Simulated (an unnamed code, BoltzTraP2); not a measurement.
## Strain and the band edges of KScSe2 (invented, CuAu-ordered zincblende type)

Wanted: volume and shear deformation potentials of KScSe2 (invented, CuAu-ordered zincblende type), with elastic constants from the same runs. The cell was relaxed beforehand at this level; its volume lies 19.1 % under that of the starting entry.

Calculated with the unnamed code; DFT PBE, scalar-relativistic, plane waves, PAW.

## 1. The structure

It takes space group P-4m2 (No. 115, tetragonal). The conventional cell has a = 4.313 Å, b = 4.313 Å, c = 7.639 Å, α = 90.00°, β = 90.00°, γ = 90.00°. Nearest to K lie 4 Se at 3.21 Å. Sc has 4 Se at 2.59 Å nearest. Se has 2 Sc at 2.59 Å and 2 K at 3.21 Å nearest. Farther neighbours and most contacts between anions are not listed.

## 2. Tight relaxation

The runs that follow take small differences, which need a base closer to rest than an ordinary relaxation gives.

The input, input.yaml:

```yaml
crystal:
  lattice:
    - [4.312786592, 0.0, 0.0]
    - [0.0, 4.312786592, 0.0]
    - [0.0, 0.0, 7.6394828044]
  atoms:
    - { symbol: K, position: [0.0, 0.0, 0.0] }
    - { symbol: Sc, position: [0.5, 0.5, 0.5] }
    - { symbol: Se, position: [0.0, 0.5, 0.3117706232] }
    - { symbol: Se, position: [0.5, 0.0, 0.6882293768] }
kpoints:
  mp_grid: { grid: [6, 6, 4] }
hamiltonian:
  xc: pbe
scf:
  occupations: { method: fixed }
output:
  forces: true
  stress: true
  eigenvalues: true
relax:
  adjacent_minimum: "off"
  f_tol: 0.001
  max_steps: 60
  cell: { stress_tol: 0.01 }
```

On the command line:

```bash
> dft run input.yaml --threads 2 --pin off --max-ram 5120MiB --backend cpu --events-out ev --progress --plain --runs-dir out
```

Numbers of over 12 decimals in the logs are rounded to 6 here.

The program printed:

```text
Engine: dft, aarch64-unknown-linux-gnu
Pseudopotentials: kind: paw
Pseudopotential: K, paw, valence charge 9, recommended cutoff 420 eV (normal), K.paw
Pseudopotential: Sc, paw, valence charge 11, recommended cutoff 420 eV (normal), Sc.paw
Pseudopotential: Se, paw, valence charge 16, recommended cutoff 420 eV (normal), Se.paw
Functional definition: PBE
  parameter kappa = 0.804
[...]
F+E_penalty+E_count = -14617.40546420 eV   max|allowed force component| = 3.496e-4 eV/Å   (the final SCF, on the basis selected at the relaxed cell)
  cell:  # Å, volume = 142.0568 Å³
    - [4.311996, 0.0, 0]
    - [0.0, 4.311996, 0.0]
    - [0, 0.0, 7.640213]
  atoms:
    - { symbol: K, position: [0, 0.0, 0.0] }
    - { symbol: Sc, position: [0.500000, 0.500000, 0.500000] }
    - { symbol: Se, position: [0, 0.500000, 0.311679] }
    - { symbol: Se, position: [0.500000, 0.0, 0.688321] }
[key lines of the parts left out:]
SCF converged after 6 iterations
Free energy (F): -14617.405464 eV
Fermi energy:    3.466952 eV
P = ⅓ Tr σ = -0.0050 GPa (-0.050 kbar)
```

Elapsed: 23 s, on 2 threads of Arm Neoverse V1, shared host; peak memory 0.44 GiB; 45 s of CPU time.

Little changed from the start: no atom moved by 0.005 Å and no cell edge by 0.1 %.

Numbers from this step:

| Property | Result |
| --- | --- |
| free energy | -14617.4055 eV |
| pressure | -0.004959 GPa |
| energy per atom | -3654.3514 eV |
| volume per atom | 35.51 Å³ |
| VBM k | 0, 0, 0 |
| CBM k | -0.5, -0.5, -0.5 |
| gap on the ground-state mesh | 2.285 eV |
| direct gap on the ground-state mesh | 2.514 eV |

## 3. Curvature at the band edges

Central differences along 13 directions give the curvature at each extremum. Two step lengths are used, which the caption names.

The input, input.yaml:

```yaml
crystal:
  lattice:
    - [4.3119957355, 0.0, 0.0]
    - [0.0, 4.3119957355, 0.0]
    - [0.0, 0.0, 7.6402128546]
  atoms:
    - { symbol: K, position: [0.0, 0.0, 0.0] }
    - { symbol: Sc, position: [0.5, 0.5, 0.5] }
    - { symbol: Se, position: [0.0, 0.5, 0.3116785084] }
    - { symbol: Se, position: [0.5, 0.0, 0.6883214916] }
kpoints:
  mp_grid: { grid: [6, 6, 4] }
hamiltonian:
  xc: pbe
scf:
  occupations: { method: gaussian, width: 0.01 }
  n_extra_bands: 10
output:
  eigenvalues: true
  eigenstates:
    kpoints:
      - [-0.5, -0.5, -0.5]
      - [-0.494509797, -0.5, -0.5]
      - [-0.5, -0.494509797, -0.5]
      - [-0.5, -0.5, -0.490272179]
      - [-0.49611784, -0.49611784, -0.5]
      - [-0.49611784, -0.50388216, -0.5]
      - [-0.49611784, -0.5, -0.493121392]
      - [-0.49611784, -0.5, -0.506878608]
      [... 204 more points cut here ...]
checkpoint:
  read: start.run
  write: ck
  compress: false
  write_wavefunctions: false
  write_every: 100000
```

The program printed:

```text
Warning: checkpoint.read: basis.xc_grid differs: saved 2, current 1 (points along each axis for each point of the dense box; where the key is left out runs that use forces, runs that use the stress, dielectric runs by a finite field, finite-displacement phonons, runs of phonons.displacement_patterns under a GGA or a meta-GGA, phonons by method: dfpt, dielectric runs by the response, runs on support functions, runs on [...]
[...]
--- Band table (eV; the first three rows and the last of 30) ---
  k-point 0: bands = [... 22 lower, 2.2107, 2.2952, 3.4670, 3.4670, 6.1953, 6.3108, 6.3650, 6.9616, ... 6 higher]
  k-point 1: bands = [... 22 lower, 2.2130, 2.2130, 3.4599, 3.4599, 6.1408, 6.3654, 6.4593, 7.2912, ... 6 higher]
  k-point 2: bands = [... 22 lower, 2.2153, 2.2153, 3.4528, 3.4528, 6.1075, 6.3658, 6.6063, 7.8446, ... 6 higher]
  k-point 29: bands = [... 22 lower, 1.9877, 2.7480, 2.7480, 2.9547, 5.7525, 5.7525, 6.4067, 6.4929, ... 6 higher]
[key lines of the parts left out:]
SCF converged after 2 iterations
Free energy (F): -14617.405495 eV
Fermi energy:    4.609715 eV
```

Run time: 55 s. Hardware: 2 threads; peak memory 0.73 GiB; 1.8 min of CPU time.

Numbers from this step:

```yaml
gap: 2.285 eV
gap_on_the_ground_state_mesh: 2.286 eV
least_direct_gap_at_the_extrema: 2.514 eV
```

Principal masses from central differences at 0.008 and 0.03 1/Å; none where several bands meet, where no mass tensor could be fitted or where the gap at the point is too small for a parabola. Band extrema:

```tsv
band	point	k1	k2	k3	valleys in the zone	degeneracy	E - E_VBM (eV)	direct gap there (eV)	m1 (m_e)	m2 (m_e)	m3 (m_e)	DOS mass of one valley (m_e)	conductivity mass (m_e)	non-parabolicity (1/eV)
conduction	A	-0.5	-0.5	-0.5	1	2	2.285	2.798	-	-	-	-	-	-
conduction	Z	0	0	-0.5	1	1	2.64	2.655	3.25	3.25	4.9	3.73	3.66	-
valence	Γ	0	0	0	1	2	0	2.728	-	-	-	-	-	-
valence	M	-0.5	-0.5	0	1	1	-0.2267	2.514	0.977	25.5	25.5	8.6	2.72	-
```

The refined gap is 2.285 eV, within a few meV of the value on the ground-state mesh.

## 4. Strained cell: uniform, +0.5 %

Uniform scaling of the cell gives the volume potentials and the stiffness against it.

The cell differs from the one that the last finished run ended in (a 4.312 → 4.334 Å, b 4.312 → 4.334 Å, c 7.640 → 7.678 Å).

The input, input.yaml:

```yaml
crystal:
  lattice:
    - [4.3335557141, 0.0, 0.0]
    - [0.0, 4.3335557141, 0.0]
    - [0.0, 0.0, 7.6784139189]
  atoms:
    - { symbol: K, position: [0.0, 0.0, 0.0] }
    - { symbol: Sc, position: [0.5, 0.5, 0.5] }
    - { symbol: Se, position: [0.0, 0.5, 0.3116785084] }
    - { symbol: Se, position: [0.5, 0.0, 0.6883214916] }
kpoints:
  mp_grid: { grid: [6, 6, 4] }
hamiltonian:
  xc: pbe
scf:
  occupations: { method: gaussian, width: 0.01 }
  n_extra_bands: 8
output:
  forces: true
  stress: true
  eigenvalues: true
  eigenstates: { kpoints: [[0.5, 0.5, 0.5], [0.0, 0.0, 0.5], [0.0, 0.0, 0.0]] }
  write_potential: true
  volumetric_format: npy
relax:
  adjacent_minimum: "off"
  f_tol: 0.002
  max_steps: 30
```

The program printed:

```text
[...]
k-point 29: bands = [... 22 lower, 1.8858, 2.6436, 2.6436, 2.8682, 5.6339, 5.6339, 6.2543, 6.3602, ... 4 higher]
--- Relaxed structure (4 steps of the walk, 4 accepted, 0 SCFs on fresh bases) ---
  F+E_penalty+E_count = -14617.40284961 eV   max|allowed force component| = 7.844e-5 eV/Å
  atoms:
    - { symbol: K, position: [0, 0.0, 0.0] }
    - { symbol: Sc, position: [0.5, 0.5, 0.500000] }
    - { symbol: Se, position: [0, 0.5, 0.313022] }
    - { symbol: Se, position: [0.5, 0.0, 0.686978] }
[key lines of the parts left out:]
SCF converged after 3 iterations
Free energy (F): -14617.402850 eV
Fermi energy:    4.494649 eV
P = ⅓ Tr σ = -0.3816 GPa (-3.816 kbar)
```

Elapsed: 30 s, on 2 threads; peak memory 0.45 GiB.

Relaxation path:

```tsv
step	energy less that of the first step (eV)	largest force component (eV/Å)
1	0.0000	0.0684
2	-0.0006	0.0233
3	-0.0007	0.0000
4	-0.0007	0.0001
```

The run keeps the 8 symmetry operations that it works with, so distortions that break them were not tested.

The atoms that moved most (Å):

```tsv
atom	dx	dy	dz	length
Se3	0.000	0.000	0.010	0.010
Se4	0.000	0.000	-0.010	0.010
```

Final coordinates:

```xyz
4
Lattice="4.3336 0.0000 0.0000 0.0000 4.3336 0.0000 0.0000 0.0000 7.6784" Properties=species:S:1:pos:R:3 pbc="T T T"
K     0.0000    0.0000    0.0000
Sc    2.1668    2.1668    3.8392
Se    0.0000    2.1668    2.4035
Se    2.1668    0.0000    5.2749
```

From the run's Fermi level; bands 1 to 26 are filled. Levels at the listed points:

```tsv
k1	k2	k3	band 24 (eV)	band 25 (eV)	band 26 (eV)	band 27 (eV)	band 28 (eV)	band 29 (eV)
0.5	0.5	0.5	-1.851	-1.851	-1.627	1.139	1.139	1.76
0	0	0.5	-2.392	-1.152	-1.152	1.486	1.732	1.98
0	0	0	-2.302	-1.139	-1.139	1.56	1.676	1.732
```

The pressure is -0.38 GPa.

First to last step the energy falls by 0.001 eV; the largest move, 0.010 Å, is that of Se3 and 1 other atom alike.

## 5. Strained cell: uniform, -0.5 %

The opposite sign, so that central differences cancel the even orders.

The cell differs from the one that the last finished run ended in (a 4.334 → 4.290 Å, b 4.334 → 4.290 Å, c 7.678 → 7.602 Å).

Changes to input.yaml since step 4:

```diff
@@ -2,5 +2,5 @@
   lattice:
-    - [4.3335557141, 0.0, 0.0]
-    - [0.0, 4.3335557141, 0.0]
-    - [0.0, 0.0, 7.6784139189]
+    - [4.2904357568, 0.0, 0.0]
+    - [0.0, 4.2904357568, 0.0]
+    - [0.0, 0.0, 7.6020117903]
   atoms:
```

The program printed:

```text
[...]
Crystal: 4 atoms, lattice volume = 139.937 Å³
Basis set: ecut = 420 eV, 2713 PW (Γ), exchange–correlation on 60×60×108 points (8 copies of the dense FFT grid, shifted against one another)
Bands: 34, of which v1, the nominal top of the filled ones, is band 26 counted from 1 (25 counted from 0)
Symmetry: 8 space group operations
[...]
k-point 29: bands = [... 22 lower, 2.0920, 2.8556, 2.8556, 3.0439, 5.8735, 5.8735, 6.5627, 6.6290, ... 4 higher]
--- Relaxed structure (4 steps of the walk, 4 accepted, 0 SCFs on fresh bases) ---
  F+E_penalty+E_count = -14617.40287377 eV   max|allowed force component| = 3.021e-4 eV/Å
  atoms:
    - { symbol: K, position: [0, 0.0, 0] }
    - { symbol: Sc, position: [0.5, 0.5, 0.500000] }
    - { symbol: Se, position: [0, 0.5, 0.310374] }
    - { symbol: Se, position: [0.5, 0.0, 0.689626] }
[key lines of the parts left out:]
SCF converged after 3 iterations
Free energy (F): -14617.402874 eV
Fermi energy:    4.727484 eV
P = ⅓ Tr σ = 0.4012 GPa (4.012 kbar)
```

Elapsed: 29 s, on 2 threads; peak memory 0.45 GiB.

The steps of the relaxation:

```tsv
step	energy less that of the first step (eV)	largest force component (eV/Å)
1	0.0000	0.0707
2	-0.0006	0.0239
3	-0.0007	0.0003
4	-0.0007	0.0003
```

The run keeps the 8 symmetry operations that it works with, so distortions that break them were not tested.

The relaxed structure:

```xyz
4
Lattice="4.2904 0.0000 0.0000 0.0000 4.2904 0.0000 0.0000 0.0000 7.6020" Properties=species:S:1:pos:R:3 pbc="T T T"
K     0.0000    0.0000    0.0000
Sc    2.1452    2.1452    3.8010
Se    0.0000    2.1452    2.3595
Se    2.1452    0.0000    5.2425
```

From the run's Fermi level; bands 1 to 26 are filled. Levels at the listed points:

```tsv
k1	k2	k3	band 24 (eV)	band 25 (eV)	band 26 (eV)	band 27 (eV)	band 28 (eV)	band 29 (eV)
0.5	0.5	0.5	-1.872	-1.872	-1.683	1.146	1.146	1.835
0	0	0.5	-2.397	-1.162	-1.162	1.51	1.781	2.012
0	0	0	-2.327	-1.146	-1.146	1.609	1.729	1.78
```

The pressure is 0.40 GPa.

First to last step the energy falls by 0.001 eV; the largest move, 0.010 Å, is that of Se4 and 1 other atom alike.

## 6. Strained cell: along x, +0.5 %

A stretch along x gives the potentials and stresses for that axis.

The cell differs from the one that the last finished run ended in (a 4.290 → 4.334 Å, b 4.290 → 4.312 Å, c 7.602 → 7.640 Å).

Changes to input.yaml since step 5:

```diff
@@ -2,5 +2,5 @@
   lattice:
-    - [4.2904357568, 0.0, 0.0]
-    - [0.0, 4.2904357568, 0.0]
-    - [0.0, 0.0, 7.6020117903]
+    - [4.3335557141, 0.0, 0.0]
+    - [0.0, 4.3119957355, 0.0]
+    - [0.0, 0.0, 7.6402128546]
   atoms:
```

The program printed:

```text
[...]
Crystal: 4 atoms, lattice volume = 142.767 Å³
Basis set: ecut = 420 eV, 2801 PW (Γ), exchange–correlation on 60×60×108 points (8 copies of the dense FFT grid, shifted against one another)
Bands: 34, of which v1, the nominal top of the filled ones, is band 26 counted from 1 (25 counted from 0)
Symmetry: 4 space group operations
[...]
--- Relaxed structure (4 steps of the walk, 4 accepted, 0 SCFs on fresh bases) ---
  F+E_penalty+E_count = -14617.40500054 eV   max|allowed force component| = 8.092e-4 eV/Å
  atoms:
    - { symbol: K, position: [0.0, 0, -0.000294243] }
    - { symbol: Sc, position: [0.500000, 0.500000, 0.499579] }
    - { symbol: Se, position: [0.0, 0.500000, 0.312550] }
    - { symbol: Se, position: [0.500000, 0, 0.688165] }
[key lines of the parts left out:]
SCF converged after 5 iterations
Free energy (F): -14617.405001 eV
Fermi energy:    4.574210 eV
P = ⅓ Tr σ = -0.1246 GPa (-1.246 kbar)
```

Elapsed: 47 s, on 2 threads; peak memory 0.5 GiB; 93 s of CPU time.

Relaxation path:

```tsv
step	energy less that of the first step (eV)	largest force component (eV/Å)
1	0.0000	0.0571
2	-0.0002	0.0424
3	-0.0003	0.0025
4	-0.0003	0.0008
```

The run keeps the 4 symmetry operations that it works with, so distortions that break them were not tested.

The relaxed structure:

```
K Sc Se
1.0
     4.33356    0.00000    0.00000
     0.00000    4.31200    0.00000
     0.00000    0.00000    7.64021
K Sc Se
1 1 2
Direct
  0.00000 0.00000 0.99971
  0.50000 0.50000 0.49958
  0.00000 0.50000 0.31255
  0.50000 0.00000 0.68816
```

From the run's Fermi level; bands 1 to 26 are filled. Levels at the listed points:

```tsv
k1	k2	k3	band 24 (eV)	band 25 (eV)	band 26 (eV)	band 27 (eV)	band 28 (eV)	band 29 (eV)
0.5	0.5	0.5	-1.869	-1.852	-1.647	1.133	1.138	1.772
0	0	0.5	-2.395	-1.181	-1.146	1.488	1.74	1.997
0	0	0	-2.313	-1.167	-1.133	1.571	1.696	1.739
```

From the first step to the last the energy fell by 0.000 eV, and the largest move was 0.007 Å (Se3).

## 7. Strained cell: along x, -0.5 %

The opposite sign, so that central differences cancel the even orders.

The cell differs from the one that the last finished run ended in (a 4.334 → 4.290 Å).

Changes to input.yaml since step 6:

```diff
@@ -2,3 +2,3 @@
   lattice:
-    - [4.3335557141, 0.0, 0.0]
+    - [4.2904357568, 0.0, 0.0]
     - [0.0, 4.3119957355, 0.0]
```

The program printed:

```text
[...]
Crystal: 4 atoms, lattice volume = 141.347 Å³
Basis set: ecut = 420 eV, 2769 PW (Γ), exchange–correlation on 60×60×108 points (8 copies of the dense FFT grid, shifted against one another)
Bands: 34, of which v1, the nominal top of the filled ones, is band 26 counted from 1 (25 counted from 0)
Symmetry: 4 space group operations
[...]
k-point 47: bands = [... 22 lower, 2.0255, 2.7745, 2.7914, 2.9829, 5.7935, 5.7984, 6.4665, 6.5439, ... 4 higher]
--- Relaxed structure (4 steps of the walk, 4 accepted, 0 SCFs on fresh bases) ---
  F+E_penalty+E_count = -14617.40504331 eV   max|allowed force component| = 1.525e-4 eV/Å
  atoms:
    - { symbol: K, position: [0.0, 0, 0.000322192] }
    - { symbol: Sc, position: [0.5, 0.500000, 0.500419] }
    - { symbol: Se, position: [0.0, 0.500000, 0.310816] }
    - { symbol: Se, position: [0.5, 0, 0.688443] }
[key lines of the parts left out:]
SCF converged after 5 iterations
Free energy (F): -14617.405043 eV
Fermi energy:    4.660892 eV
P = ⅓ Tr σ = 0.1182 GPa (1.182 kbar)
```

The job ended after 43 s (2 threads; peak memory 0.5 GiB).

Step by step:

```tsv
step	energy less that of the first step (eV)	largest force component (eV/Å)
1	0.0000	0.0589
2	-0.0002	0.0405
3	-0.0003	0.0023
4	-0.0003	0.0002
```

Forces are held to the 4 operations that the run works with; a distortion that breaks them can't arise in this run.

Final coordinates:

```cif
data_structure
_symmetry_space_group_name_H-M 'P 1'
_symmetry_Int_Tables_number 1
_cell_length_a 4.2904
_cell_length_b 4.3120
_cell_length_c 7.6402
_cell_angle_alpha 90.000
_cell_angle_beta 90.000
_cell_angle_gamma 90.000
_cell_volume 141.35
loop_
_atom_site_label
_atom_site_type_symbol
_atom_site_fract_x
_atom_site_fract_y
_atom_site_fract_z
_atom_site_occupancy
K1 K 0.00000 0.00000 0.00032 1
Sc2 Sc 0.50000 0.50000 0.50042 1
Se3 Se 0.00000 0.50000 0.31082 1
Se4 Se 0.50000 0.00000 0.68844 1
```

From the run's Fermi level; bands 1 to 26 are filled. Levels at the listed points:

```tsv
k1	k2	k3	band 24 (eV)	band 25 (eV)	band 26 (eV)	band 27 (eV)	band 28 (eV)	band 29 (eV)
0.5	0.5	0.5	-1.886	-1.869	-1.678	1.133	1.137	1.806
0	0	0.5	-2.393	-1.183	-1.147	1.492	1.757	1.981
0	0	0	-2.331	-1.168	-1.133	1.585	1.691	1.756
```

(Continued in part 2 of 2.)

[Launcher and loader lines and one remark on files are left out of these logs.]

[Logs are printed without paths, hosts, clocks, repeated set-up lines and the standing remarks that a program may print on its own settings, such as how far it seeks lower states.]

[Hosts, paths, dates, database ids (printed as entryN), source tags and the programs' standing remarks are cut or masked in the printed files.]
